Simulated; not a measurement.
# TeWSe monolayer, Janus under uniaxial strain along a, the zigzag direction, with the width clamped, part 2 of 3

Wanted: the shifts of the zone-centre modes of TeWSe monolayer, Janus with strain.

DFT PBEsol, scalar-relativistic, plane waves, PAW; PAW set soft_1.

So far: Starting point; A rough relaxation first; Bringing the structure to rest.

**4. Tight relaxation**

Phonons need small forces and stress, so the relaxation is finished with tight tolerances on 9×9×1 k points.

input.yaml

```yaml
crystal:
  lattice:
    - [3.3813300381, 0.0, 0.0]
    - [-1.690665019, 2.9283177116, 0.0]
    - [0.0, 0.0, 30.4]
  atoms:
    - { symbol: W, position: [0.3333333333, 0.6666666667, 0.3305881392] }
    - { symbol: Se, position: [0.6666666667, 0.3333333333, 0.3838372219] }
    - { symbol: Te, position: [0.6666666667, 0.3333333333, 0.2691272704] }
  periodic: [true, true, false]
kpoints:
  mp_grid: { grid: [9, 9, 1] }
hamiltonian:
  xc: pbesol
  pseudopotentials: { kind: paw, paw: { folder: soft_1 }, xc_functional: pbe }
scf:
  occupations: { method: fixed }
output:
  forces: true
  stress: true
  eigenvalues: true
  write_density: true
  write_potential: true
  elf: true
  volumetric_format: npy
relax:
  adjacent_minimum: "off"
  f_tol: 0.001
  max_steps: 60
  cell: { stress_2d_tol: 0.002 }
```

Command:

```console
$ dft run input.yaml --threads 4 --pin off --max-ram 16384MiB --backend cpu --events-out ev --progress --plain --runs-dir out
```

Numbers of over 12 decimals in the logs are rounded to 6 here.

What it wrote:

```text
[...]
Crystal: 3 atoms, lattice volume = 301.009 Å³
Basis set: ecut = 420 eV, 5921 PW (Γ), exchange–correlation on 48×48×432 points (8 copies of the dense FFT grid, shifted against one another)
Bands: 28, of which v1, the nominal top of the filled ones, is band 23 counted from 1 (22 counted from 0)
Symmetry: 6 space group operations
[...]
k-points: 12 of 81 (time reversal used)
[...]
--- Relaxed structure (1 steps of the walk, 1 accepted, 1 SCFs on fresh bases) ---
[...]
cell:  # Å, volume = 301.0089 Å³
    - [3.381330, -2.8867519715933246e-11, 0.0]
    - [-1.690665, 2.928318, 0.0]
    - [0.0, 0.0, 30.4]
  atoms:
    - { symbol: W, position: [0.333333, 0.666667, 0.330588] }
    - { symbol: Se, position: [0.666667, 0.333333, 0.3838372219] }
    - { symbol: Te, position: [0.666667, 0.333333, 0.2691272704] }
[key lines of the parts left out:]
SCF converged after 9 iterations
Free energy (F): -22584.276771 eV
Fermi energy:    -4.995225 eV
P = ½ c Tr σ = 0.0011 N/m
```

Elapsed: 8.3 s, on 4 threads of Arm Neoverse V1, shared host; peak memory 0.63 GiB; 31 s of CPU time.

Little changed from the start: no atom moved by 0.005 Å and no cell edge by 0.1 %.

Valence density in the ac plane at fractional y = 0.333, with atoms of Se and Te within 0.2 Å of it. It is the smooth field of the valence electrons, not physical close to the nuclei.

Values in e/Å³, 24 rows by 14 columns, each cell a mean:
```
 0  0  0  0  0  0  0  0  0  0  0  0  0  0
 0  0  0  0  0  0  0  0  0  0  0  0  0  0
 0  0  0  0  0  0  0  0  0  0  0  0  0  0
 0  0  0  0  0  0  0  0  0  0  0  0  0  0
 0  0  0  0  0  0  0  0  0  0  0  0  0  0
 0  0  0  0  0  0  0  0  0  0  0  0  0  0
 0  0  0  0  0  0  0  0  0  0  0  0  0  0
 0  0  0  0  0  0  0  0  0  0  0  0  0  0
 0  0  0  0  0  0  0  0  0  0  0  0  0  0
 0  0  0  0  0  0  0  0  0  0  0  0  0  0
 0  0  0  0  0  0  0  0  0  0  0  0  0  0
 0  0  0  0  0  0  0  0  0  0  0  0  0  0
 0  0  0  0  0  0  0  0  0  0  0  0  0  0
 0  0  0  0  0  0  0  0  0  0  0  0  0  0
 0  0  0  0  0  0  1  2 10 22 17  5  1  1
 0  0  0  0  0  0  0  1  1  1  1  1  1  0
 0  0  0  0  0  0  0  0  1  1  1  1  0  0
 0  0  0  0  0  1  1  3  7 11 10  5  2  1
 0  0  0  0  0  0  0  0  0  0  0  0  0  0
 0  0  0  0  0  0  0  0  0  0  0  0  0  0
 0  0  0  0  0  0  0  0  0  0  0  0  0  0
 0  0  0  0  0  0  0  0  0  0  0  0  0  0
 0  0  0  0  0  0  0  0  0  0  0  0  0  0
 0  0  0  0  0  0  0  0  0  0  0  0  0  0
```
Columns run along a (3.4 Å), rows up along c (30.4 Å). Atoms in or near the plane, at fractional coordinates: Se at (0.67, 0.38), Te at (0.67, 0.27).

Electrostatic potential energy in the ac plane at fractional y = 0.333, with atoms of Se and Te within 0.2 Å of it. With pseudopotentials it is smooth inside the atoms' cores, unlike the true potential.

Values in eV, 24 rows by 14 columns, each cell a mean:
```
  0   0   0   0   0   0   0   0   0   0   0   0   0   0
  0   0   0   0   0   0   0   0   0   0   0   0   0   0
  0   0   0   0   0   0   0   0   0   0   0   0   0   0
  0   0   0   0   0   0   0   0   0   0   0   0   0   0
  0   0   0   0   0   0   0   0   0   0   0   0   0   0
  0   0   0   0   0   0   0   0   0   0   0   0   0   0
  0   0   0   0   0   0   0   0   0   0   0   0   0   0
  0   0   0   0   0   0   0   0   0   0   0   0   0   0
  0   0   0   0   0   0   0   0   0   0   0   0   0   0
  0   0   0   0   0   0   0   0   0   0   0   0   0   0
  0   0   0   0   0   0   0   0   0   0   0   0   0   0
  0   0   0   0   0   0   0   0   0   0   0   0   0   0
  0   0   0   0   0   0   0   0   0   0   0   0   0   0
  0   0   0   0   0  -1  -1  -2  -3  -3  -3  -2  -1  -1
 -5  -3  -2  -2  -4 -10 -18 -18 -11  -7  -8 -14 -19 -14
 -9 -11 -12 -12 -10  -9 -10 -12 -13 -12 -12 -12 -11  -9
 -9 -11 -12 -12 -10  -9 -10 -11 -12 -12 -12 -11 -10  -9
-10  -5  -4  -4  -7 -15 -22 -22 -13  -7  -9 -17 -23 -21
 -2  -2  -1  -1  -2  -3  -5  -7  -9 -10  -9  -8  -6  -4
  0   0   0   0   0   0   0   0   0   0   0   0   0   0
  0   0   0   0   0   0   0   0   0   0   0   0   0   0
  0   0   0   0   0   0   0   0   0   0   0   0   0   0
  0   0   0   0   0   0   0   0   0   0   0   0   0   0
  0   0   0   0   0   0   0   0   0   0   0   0   0   0
```
Columns run along a (3.4 Å; values clipped at the 3rd and 97th percentile), rows up along c (30.4 Å). Atoms in or near the plane, at fractional coordinates: Se at (0.67, 0.38), Te at (0.67, 0.27).

ELF in the ac plane at fractional y = 0.333, with atoms of Se and Te within 0.2 Å of it. It is the smooth field of the valence electrons, not physical close to the nuclei.

Values, 24 rows by 14 columns, each cell a mean:
```
0.00 0.00 0.00 0.00 0.00 0.00 0.00 0.00 0.00 0.00 0.00 0.00 0.00 0.00
0.00 0.00 0.00 0.00 0.00 0.00 0.00 0.00 0.00 0.00 0.00 0.00 0.00 0.00
0.00 0.00 0.00 0.00 0.00 0.00 0.00 0.00 0.00 0.00 0.00 0.00 0.00 0.00
0.00 0.00 0.00 0.00 0.00 0.00 0.00 0.00 0.00 0.00 0.00 0.00 0.00 0.00
0.00 0.00 0.00 0.00 0.00 0.00 0.00 0.00 0.00 0.00 0.00 0.00 0.00 0.00
0.00 0.00 0.00 0.00 0.00 0.00 0.00 0.00 0.00 0.00 0.00 0.00 0.00 0.00
0.00 0.00 0.00 0.00 0.00 0.00 0.00 0.00 0.00 0.00 0.00 0.00 0.00 0.00
0.00 0.00 0.00 0.00 0.00 0.00 0.00 0.00 0.00 0.00 0.00 0.00 0.00 0.00
0.00 0.00 0.00 0.00 0.00 0.00 0.00 0.00 0.00 0.00 0.00 0.00 0.00 0.00
0.00 0.00 0.00 0.00 0.00 0.00 0.00 0.00 0.00 0.00 0.00 0.00 0.00 0.00
0.00 0.00 0.00 0.00 0.00 0.00 0.00 0.00 0.00 0.00 0.00 0.00 0.00 0.00
0.00 0.00 0.00 0.00 0.00 0.00 0.00 0.00 0.00 0.00 0.00 0.00 0.00 0.00
0.01 0.00 0.00 0.00 0.01 0.02 0.05 0.08 0.11 0.13 0.13 0.10 0.06 0.03
0.22 0.07 0.02 0.03 0.13 0.36 0.56 0.68 0.75 0.77 0.76 0.72 0.63 0.48
0.59 0.31 0.15 0.20 0.46 0.71 0.77 0.70 0.54 0.42 0.47 0.62 0.75 0.76
0.34 0.25 0.22 0.23 0.29 0.41 0.50 0.53 0.50 0.46 0.47 0.52 0.52 0.46
0.34 0.26 0.22 0.24 0.30 0.39 0.42 0.39 0.34 0.31 0.32 0.37 0.41 0.41
0.54 0.40 0.26 0.31 0.49 0.53 0.43 0.27 0.13 0.08 0.10 0.19 0.36 0.49
0.41 0.18 0.08 0.10 0.29 0.56 0.69 0.74 0.74 0.74 0.74 0.74 0.73 0.65
0.04 0.01 0.01 0.01 0.02 0.07 0.16 0.25 0.31 0.34 0.33 0.28 0.20 0.11
0.00 0.00 0.00 0.00 0.00 0.00 0.00 0.00 0.01 0.01 0.01 0.01 0.00 0.00
0.00 0.00 0.00 0.00 0.00 0.00 0.00 0.00 0.00 0.00 0.00 0.00 0.00 0.00
0.00 0.00 0.00 0.00 0.00 0.00 0.00 0.00 0.00 0.00 0.00 0.00 0.00 0.00
0.00 0.00 0.00 0.00 0.00 0.00 0.00 0.00 0.00 0.00 0.00 0.00 0.00 0.00
```
Columns run along a (3.4 Å), rows up along c (30.4 Å). Atoms in or near the plane, at fractional coordinates: Se at (0.67, 0.38), Te at (0.67, 0.27).

The largest force component left is 0.61 meV/Å, within the tolerances set.

**5. Zone-centre response at rest**

The force constants come from the linear response of the density to a displacement.

The modes at rest are the reference of the series.

input.yaml, as its differences from that of step 4:

```diff
@@ -18,13 +18,4 @@
 output:
-  forces: true
-  stress: true
   eigenvalues: true
-  write_density: true
-  write_potential: true
-  elf: true
-  volumetric_format: npy
-relax:
-  adjacent_minimum: "off"
-  f_tol: 0.001
-  max_steps: 60
-  cell: { stress_2d_tol: 0.002 }
+phonons:
+  method: dfpt
```

What it wrote:

```text
[...]
Crystal: 3 atoms, lattice volume = 301.009 Å³
Basis set: ecut = 420 eV, 5921 PW (Γ), exchange–correlation on 48×48×432 points (8 copies of the dense FFT grid, shifted against one another)
Bands: 28, of which v1, the nominal top of the filled ones, is band 23 counted from 1 (22 counted from 0)
Symmetry: 6 space group operations
k-points: 25 of 81 (irreducible under 2 space group operations, time reversal used)
[...]
SCF iter   1: F=—  HF=-22584.728195 eV  |F-HF|=—  |Δ(HF+E_count)|=         —  Δρ=1.49e-2  dr2=2.51e0  ethr=3.10e-3  ⟨swp⟩=7.4  Hψ=3509  notcnv=0  defer=74
[...]
SCF iter  13: F=-22584.276771 eV  HF=-22584.276771 eV  |F-HF|=1.06e-10  |Δ(HF+E_count)|=  3.46e-10  Δρ=6.39e-8  dr2=9.48e-11  ethr=1.00e-12  ⟨swp⟩=8.6  Hψ=4310  notcnv=0
SCF 1 converged in 13 iterations: F = -22584.276771 eV  dr2 = 9.48e-11
[...]
DFPT response loops at Γ: preconditioner auto → none (the input reference at scf.mixing.eps_inf says where Resta's filter doesn't serve); β = 0.50; Broyden in place of MSR1
SCF converged after 13 iterations
Free energy (F): -22584.276771 eV
[...]
Internal energy: -22584.276771 eV  (E = F + TS)
E sigma→0 (E₀):  -22584.276771 eV
Fermi energy:    -4.995228 eV
[...]
--- Band table (eV; the first three rows and the last of 25) ---
  k-point 0: bands = [... 19 lower, -7.1710, -5.7773, -5.7773, -5.2573, -1.9887 (-1.9887°), -1.9887 (-1.9887°), -1.1522, -1.1522, ... 1 higher]
  k-point 1: bands = [... 19 lower, -7.0702, -6.0116, -5.9850, -5.2701, -2.4288, -2.0638 (-2.0638°), -1.9537 (-1.9537°), -1.2673, ... 1 higher]
  k-point 2: bands = [... 19 lower, -7.0789, -6.4984, -6.1014, -5.6475, -3.1485, -2.3652, -2.2918, -1.0141, ... 1 higher]
  k-point 24: bands = [... 19 lower, -8.2402, -7.6112, -6.5302, -5.4458, -3.3725, -2.5287, -2.2162, -0.7717, ... 1 higher]
  ° read free of the cell's end (the report's vacuum.weakly_bound_levels)
--- Phonons (Γ-DFPT): 6 representative perturbations + reference, on 25 of 81 k-points (Σ response iterations 26) ---
  k mesh reduced under 2 symmetry operations, with k and −k counted as one. Each operation leaves every solved perturbation unchanged. A smaller set is not used because it would not reduce the number of displacements times k-points to solve
  ASR residual: 1.027e-4 → 0.000e0 eV/Å²; symmetrization residual: 3.876e-5 eV/Å²
  ASR residual per site (eV/Å²): 7.46e-5 1.03e-4 1.84e-5
  Γ frequencies (cm⁻¹): 0.00 0.00 0.00 139.98 139.98 202.64 226.24 226.24 283.08
  non-analytic LO–TO correction: not included (Born effective charges unavailable; polar crystals: no LO–TO splitting at Γ)
```

Elapsed: 46 s, on 4 threads; peak memory 1.2 GiB; 2.9 min of CPU time.

Numbers from this step:

| Property | Result |
| --- | --- |
| sum-rule residual before enforcement | 1.03e-4 eV/Å² |
| point group | 3m |
| highest optical mode at the zone centre (no LO-TO term) | 283.1 cm⁻¹ |
| lowest optical zone-centre mode | 140.0 cm⁻¹ |

Without the LO-TO term. Patterns of degenerate modes are one choice out of their space. The modes at Γ (shares of kinetic energy by element, %):

```
mode  frequency (cm⁻¹)  symmetry  W %  Se %  Te %
   1               0.0  acoustic   47    20    33
   2               0.0  acoustic   47    20    33
   3               0.0  acoustic   47    20    33
   4             140.0         E    7    34    59
   5             140.0         E    7    34    59
   6             202.6        A1    9    29    62
   7             226.2         E   46    46     8
   8             226.2         E   46    46     8
   9             283.1        A1   44    51     6
```

Displacements in mode 5 (140.0 cm⁻¹), the largest set to 1:
```
W1  -0.28  0.00  0.00
Se2 -0.96  0.00  0.00
Te3  1.00  0.00  0.00
```

Displacements in mode 6 (202.6 cm⁻¹), the largest set to 1:
```
W1   0.00  0.00 -0.32
Se2  0.00  0.00 -0.87
Te3  0.00  0.00  1.00
```

Before it was imposed, the acoustic sum rule was missed by 1.0e-4 eV/Å². Small misses are needed for a sound result but don't prove that mesh and cutoff are converged. The lowest optical mode is real, 140 cm⁻¹.

**6. A member of the series: uniaxial strain of +5 % along a, the zigzag direction, with the width clamped**

The cell takes a uniaxial strain of +5 % along a, the zigzag direction, with the width clamped. The cell is held, and the atoms relax in it.

input.yaml, the sections that differ from step 5:

```yaml
crystal:
  lattice:
    - [3.5503965401, 0.0, 0.0]
    - [-1.77519827, 2.9283177116, 0.0]
    - [0.0, 0.0, 30.4]
  atoms:
    - { symbol: W, position: [0.3312740862, 0.6625481723, 0.3305542374] }
    - { symbol: Se, position: [0.6677312453, 0.3354624905, 0.3829659444] }
    - { symbol: Te, position: [0.6676613352, 0.3353226703, 0.2700324498] }
  periodic: [true, true, false]
scf:
  occupations: { method: gaussian, width: 0.02 }
output:
  forces: true
  stress: true
  eigenvalues: true
relax:
  adjacent_minimum: "off"
  f_tol: 0.001
  max_steps: 60
# kpoints, hamiltonian: as in step 5
# phonons: removed
```

What it wrote:

```text
[...]
--- Relaxed structure (5 steps of the walk, 4 accepted, 0 SCFs on fresh bases) ---
  F+E_penalty+E_count = -22584.20110171 eV   max|allowed force component| = 3.777e-5 eV/Å
  cell:  # Å, volume = 316.0593 Å³
    - [3.5503965401, -3.031095636280343e-11, 0.0]
    - [-1.775198270025, 2.928318, 0.0]
    - [0.0, 0.0, 30.4]
  atoms:
    - { symbol: W, position: [0.330752, 0.661505, 0.330547] }
    - { symbol: Se, position: [0.667985, 0.335970, 0.382750] }
    - { symbol: Te, position: [0.667929, 0.335858, 0.270256] }
[key lines of the parts left out:]
SCF converged after 5 iterations
Free energy (F): -22584.201102 eV
Fermi energy:    -4.477176 eV
P = ½ c Tr σ = -2.7761 N/m
```

Elapsed: 34 s, on 4 threads; peak memory 0.72 GiB; 2.2 min of CPU time.

Step by step:

```
step  energy less that of the first step (eV)  largest force component (eV/Å)
   1                                   0.0000                          0.1042
   2                                   0.0040                          0.3210
   3                                  -0.0008                          0.0059
   4                                  -0.0008                          0.0018
   5                                  -0.0008                          0.0000
```

Relaxation step 2 was tried and not accepted.

The run keeps the 2 symmetry operations that it works with, so distortions that break them were not tested.

The relaxed structure:

```
W Se Te
1.0
     3.55040    0.00000    0.00000
    -1.77520    2.92832    0.00000
     0.00000    0.00000   30.40000
W Se Te
1 1 1
Direct
  0.33075 0.66150 0.33055
  0.66799 0.33597 0.38275
  0.66793 0.33586 0.27026
```

Numbers from this step:

```
gap on the k-mesh : 1.196 eV
area per atom     : 3.466 Å²
```

The largest force component left is 0.038 meV/Å.

**7. Zone-centre modes of the member: uniaxial strain of +5 % along a, the zigzag direction, with the width clamped**

The zone-centre modes follow for uniaxial strain of +5 % along a, the zigzag direction, with the width clamped.

input.yaml, the sections that differ from step 6:

```yaml
crystal:
  lattice:
    - [3.5503965401, 0.0, 0.0]
    - [-1.77519827, 2.9283177116, 0.0]
    - [0.0, 0.0, 30.4]
  atoms:
    - { symbol: W, position: [0.3307524738, 0.6615049475, 0.3305470905] }
    - { symbol: Se, position: [0.6679852485, 0.3359704968, 0.3827499076] }
    - { symbol: Te, position: [0.6679289444, 0.3358578887, 0.2702556335] }
  periodic: [true, true, false]
scf:
  occupations: { method: fixed }
output:
  eigenvalues: true
phonons:
  method: dfpt
# kpoints, hamiltonian: as in step 6
# relax: removed
```

What it wrote:

```text
zone centre: on kpoints.mp_grid the ground state, and the responses unless they are solved on pairs of k-points, stand on 25 of the mesh's 81 k-points, reduced under 2 symmetry operations, with k and −k counted as one. Each operation leaves every solved displacement unchanged or reverses it
[...]
Crystal: 3 atoms, lattice volume = 316.059 Å³
Basis set: ecut = 420 eV, 6165 PW (Γ), exchange–correlation on 48×48×432 points (8 copies of the dense FFT grid, shifted against one another)
Bands: 28, of which v1, the nominal top of the filled ones, is band 23 counted from 1 (22 counted from 0)
Symmetry: 2 space group operations
k-points: 25 of 81 (time reversal used)
[...]
SCF iter   1: F=—  HF=-22584.592329 eV  |F-HF|=—  |Δ(HF+E_count)|=         —  Δρ=1.46e-2  dr2=2.00e0  ethr=3.10e-3  ⟨swp⟩=7.4  Hψ=3448  notcnv=0  defer=72
[...]
SCF iter  13: F=-22584.201102 eV  HF=-22584.201102 eV  |F-HF|=1.49e-10  |Δ(HF+E_count)|=  6.69e-10  Δρ=6.93e-8  dr2=3.03e-11  ethr=1.00e-12  ⟨swp⟩=26.9  Hψ=8114  notcnv=0
SCF 1 converged in 13 iterations: F = -22584.201102 eV  dr2 = 3.03e-11
[...]
SCF converged after 13 iterations
Free energy (F): -22584.201102 eV
[...]
Internal energy: -22584.201102 eV  (E = F + TS)
E sigma→0 (E₀):  -22584.201102 eV
Fermi energy:    -5.075042 eV
[...]
--- Band table (eV; the first three rows and the last of 25) ---
  k-point 0: bands = [... 19 lower, -7.0868, -6.2115, -5.8701, -5.0913, -2.3778, -2.1081 (-2.1081°), -1.7359 (-1.7359°), -1.3111, ... 1 higher]
  k-point 1: bands = [... 19 lower, -7.1462, -6.4444, -6.0104, -5.1361, -2.5295, -2.3826, -2.1378, -1.7757, ... 1 higher]
  k-point 2: bands = [... 19 lower, -7.5210, -6.6389, -6.3575, -5.5316, -3.0664, -2.8289, -2.4996, -1.4032, ... 1 higher]
  k-point 24: bands = [... 19 lower, -8.1236, -7.7672, -6.5519, -5.4326, -3.3279, -3.2157, -2.2151, -1.0360, ... 1 higher]
  ° read free of the cell's end (the report's vacuum.weakly_bound_levels)
[...]
ASR residual: 1.538e-4 → 0.000e0 eV/Å²; symmetrization residual: 3.435e-5 eV/Å²
  ASR residual per site (eV/Å²): 1.54e-4 2.21e-5 3.64e-5
  Γ frequencies (cm⁻¹): 0.00 0.00 0.00 137.55 139.48 201.46 217.28 224.67 275.91
[...]
```

The job ended after 76 s (4 threads; peak memory 1.2 GiB).

This step gave:

```
sum-rule residual before enforcement                    : 1.54e-4 eV/Å²
point group                                             : m
highest optical mode at the zone centre (no LO-TO term) : 275.9 cm⁻¹
lowest optical zone-centre mode                         : 137.6 cm⁻¹
```

Without the LO-TO term. Patterns of degenerate modes are one choice out of their space. Modes at Γ, with each element's share of the kinetic energy:

```
mode  frequency (cm⁻¹)  symmetry  W %  Se %  Te %
   1               0.0  acoustic   47    20    33
   2               0.0  acoustic   47    20    33
   3               0.0  acoustic   47    20    33
   4             137.6       A''    6    35    59
   5             139.5        A'    6    35    59
   6             201.5        A'    9    31    60
   7             217.3       A''   47    45     9
   8             224.7        A'   46    43    11
   9             275.9        A'   44    51     5
```

The lowest optical mode is real, 138 cm⁻¹, and the highest lies at 275.9 cm⁻¹.

For the highest optical mode at the zone centre (no LO-TO term), step 5 gave 283 cm⁻¹; this run, with strain 5 %, gives 276 cm⁻¹ (-3 %).

(Continued in part 3 of 3.)

[Logs are printed without paths, hosts, clocks, repeated set-up lines and the standing remarks that a program may print on its own settings, such as how far it seeks lower states.]

[Hosts, paths, dates, database ids (printed as entryN), source tags and the programs' standing remarks are cut or masked in the printed files.]
